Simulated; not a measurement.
Records of electronic-structure calculations.

```cif
data_cu14pb
_symmetry_space_group_name_H-M 'P 1'
_symmetry_Int_Tables_number 1
_cell_length_a 4.4213
_cell_length_b 4.4213
_cell_length_c 26.9369
_cell_angle_alpha 90.000
_cell_angle_beta 90.000
_cell_angle_gamma 60.000
_cell_volume 456.02
loop_
_atom_site_label
_atom_site_type_symbol
_atom_site_fract_x
_atom_site_fract_y
_atom_site_fract_z
_atom_site_occupancy
Cu1 Cu 0.00000 0.33333 0.33411 1
Cu2 Cu 0.33333 0.66667 0.33411 1
Cu3 Cu 0.66667 0.00000 0.33411 1
Cu4 Cu 0.00000 0.00000 0.41149 1
Cu5 Cu 0.33333 0.33333 0.41149 1
Cu6 Cu 0.66667 0.66667 0.41149 1
Cu7 Cu 0.00075 0.66667 0.48931 1
Cu8 Cu 0.33258 0.00075 0.48931 1
Cu9 Cu 0.66667 0.33258 0.48931 1
Cu10 Cu 0.99625 0.33708 0.56714 1
Cu11 Cu 0.33708 0.66667 0.56714 1
Cu12 Cu 0.66667 0.99625 0.56714 1
Cu13 Cu 0.00000 0.00000 0.64267 1
Cu14 Cu 0.33333 0.33333 0.64267 1
Pb15 Pb 0.66667 0.66667 0.68442 1
_calc_subject 'Slab bands of Cu(111)-(√3×√3)R30°-Pb surface alloy'
_calc_method 'plane-wave DFT, PBE, built-in PAW (and 3 further levels or steps)'
_calc_program 'unnamed code'
_calc_settings_of_one_run 'cutoff 420 eV, 12×12×1 k-mesh, Fermi-Dirac occupations, smearing width 0.05 eV, surface Cu(111)-(√3×√3)R30°-Pb surface alloy, PAW set soft 2'
_calc_cost '5 runs, 66 min in all on 4 threads of Intel Xeon Platinum 8259CL at 2.50GHz (Skylake/Cascade Lake), shared host (the runs of this entry)'
_calc_notes 'The program’s warnings: xc potential rough in thin density. The in-plane lattice is held at a typed value, so part of the relaxation answers the strain against the functional’s own lattice constant. Image-potential states are missing at this level, since the potential falls off too fast in the vacuum.'
_calc_work_function_upper_face '3.73 eV'
_calc_work_function_lower_face '4.83 eV'
_calc_largest_split_over_2k_that_stays_linear_in_k '0.233 eV Å'
_calc_level_with_weight_on_the_outer_layers_nearest_the_fermi_level_at_the_zone_centre '-2.12 eV'
_calc_level_with_weight_on_the_outer_layers_nearest_the_fermi_level_at_k '-1.68 eV'
_calc_level_with_weight_on_the_outer_layers_nearest_the_fermi_level_at_m '-1.32 eV'
```

[Logs are printed without paths, hosts, clocks, repeated set-up lines and the standing remarks that a program may print on its own settings, such as how far it seeks lower states.]

[Hosts, paths, dates, database ids (printed as entryN), source tags and the programs' standing remarks are cut or masked in the printed files.]

[Maps of the electrostatic potential energy from the program leave out the sawtooth potential of an applied field or a dipole correction, so their vacuum need not be flat; planar profiles and work functions include it.]
